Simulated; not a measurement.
# CaF2 in CeO2: predicting the transmission of electrons through a thicker layer

**Method.** Plane waves with PAW datasets, PBE. A layer of CaF2 (fluorite 111) is set into CeO2 (fluorite 111), which serves as both leads, on a net of side 3.861 Å (strains of 0.0 % for the lead and −0.9 % for the layer, against typed lattice constants near PBE's), with spacings from relaxations of each crystal; the joins are as laid, not relaxed. T is the transmission of one spin for electrons 0.15 eV into the lead's conduction band (from the first grid energy with a channel), at one wavevector off the zone centre across the current, summed over the channels open there; d is the cell's length less the lead's stretch. The conduction offset, layer less lead, is +3.18 eV between the band edges, whatever their valley.

What is known so far:

```tsv
stack (planes)	d (Å)	T
CeO2 18 / CaF2 3	3.20	2.91e−3
CeO2 18 / CaF2 6	6.42	2.71e−5
CeO2 18 / CaF2 9	9.63	2.53e−7
```

**Question.** A further stack, CeO2 18 / CaF2 12, has d = 12.84 Å. Fit T ∝ exp(−βd) to the rows shown and predict its T.

**Worked fit.** Take y = ln T: −5.84, −10.52 and −15.19. The means are d = 6.42 Å and y = −10.51; Σ(Δd Δy) = −30.06 and Σ(Δd)² = 20.67, so the slope is −1.454 Å⁻¹ (β = 1.454 Å⁻¹). At d = 12.84 Å, y = −10.51 − 1.454 × 6.42 = −19.85, or T = 2.38e−9.

What the calculation gave: The run gave T = 1.24e−9. The prediction is 1.92 times that, too high by 92 %. Step by step the slopes are 1.45, 1.46 and 1.66 Å⁻¹. How much of this is a real bend and how much error of the rows wasn't traced.

Caveats: The energy is tied to a grid of 0.07 eV, and to each cell's own Fermi level, so its depth in the band drifts by up to a step between stacks, which bends ln T. Semilocal functionals make gaps too small, often by an eV or more, which enters masses, offsets and β. No spin-orbit coupling. Series are chosen for lead steps under 40 meV (30 for wells), a barrier that blocks and a steady trend in the rows shown; the data set holds 236 series of this kind, and not all pass.

Measured cost of this study's runs, whether or not they are used above (PBE), all on 4 threads of Arm Neoverse V2, shared host:

| run | formula | atoms | k-mesh | cutoff | wall time |
| --- | --- | --- | --- | --- | --- |
| cell relaxation | CeO2 | 9 | 8×8×4 | 420 eV | 14 s |
| SCF and bands | CeO2 | 9 | 8×8×4 | 420 eV | 12 s |
| cell relaxation | CaF2 | 9 | 8×8×4 | 420 eV | 10 s |
| SCF and bands | CaF2 | 9 | 8×8×4 | 420 eV | 7.4 s |
| SCF and transmission | CaCe6O12F2 | 21 | 8×8×1 | 420 eV | 18 s |
| SCF and transmission | CaCe3O6F2 | 24 | 8×8×1 | 420 eV | 24 s |
| SCF and transmission | CaCe2O4F2 | 27 | 8×8×1 | 420 eV | 18 s |
| SCF, transmission and DOS | Ca2Ce3O6F4 | 30 | 8×8×1 | 420 eV | 41 s |
| align-bands (post-processing) | Ca2Ce3O6F4 | 30 | – | – | 0.07 s |

[Logs are printed without paths, hosts, clocks, repeated set-up lines and the standing remarks that a program may print on its own settings, such as how far it seeks lower states.]
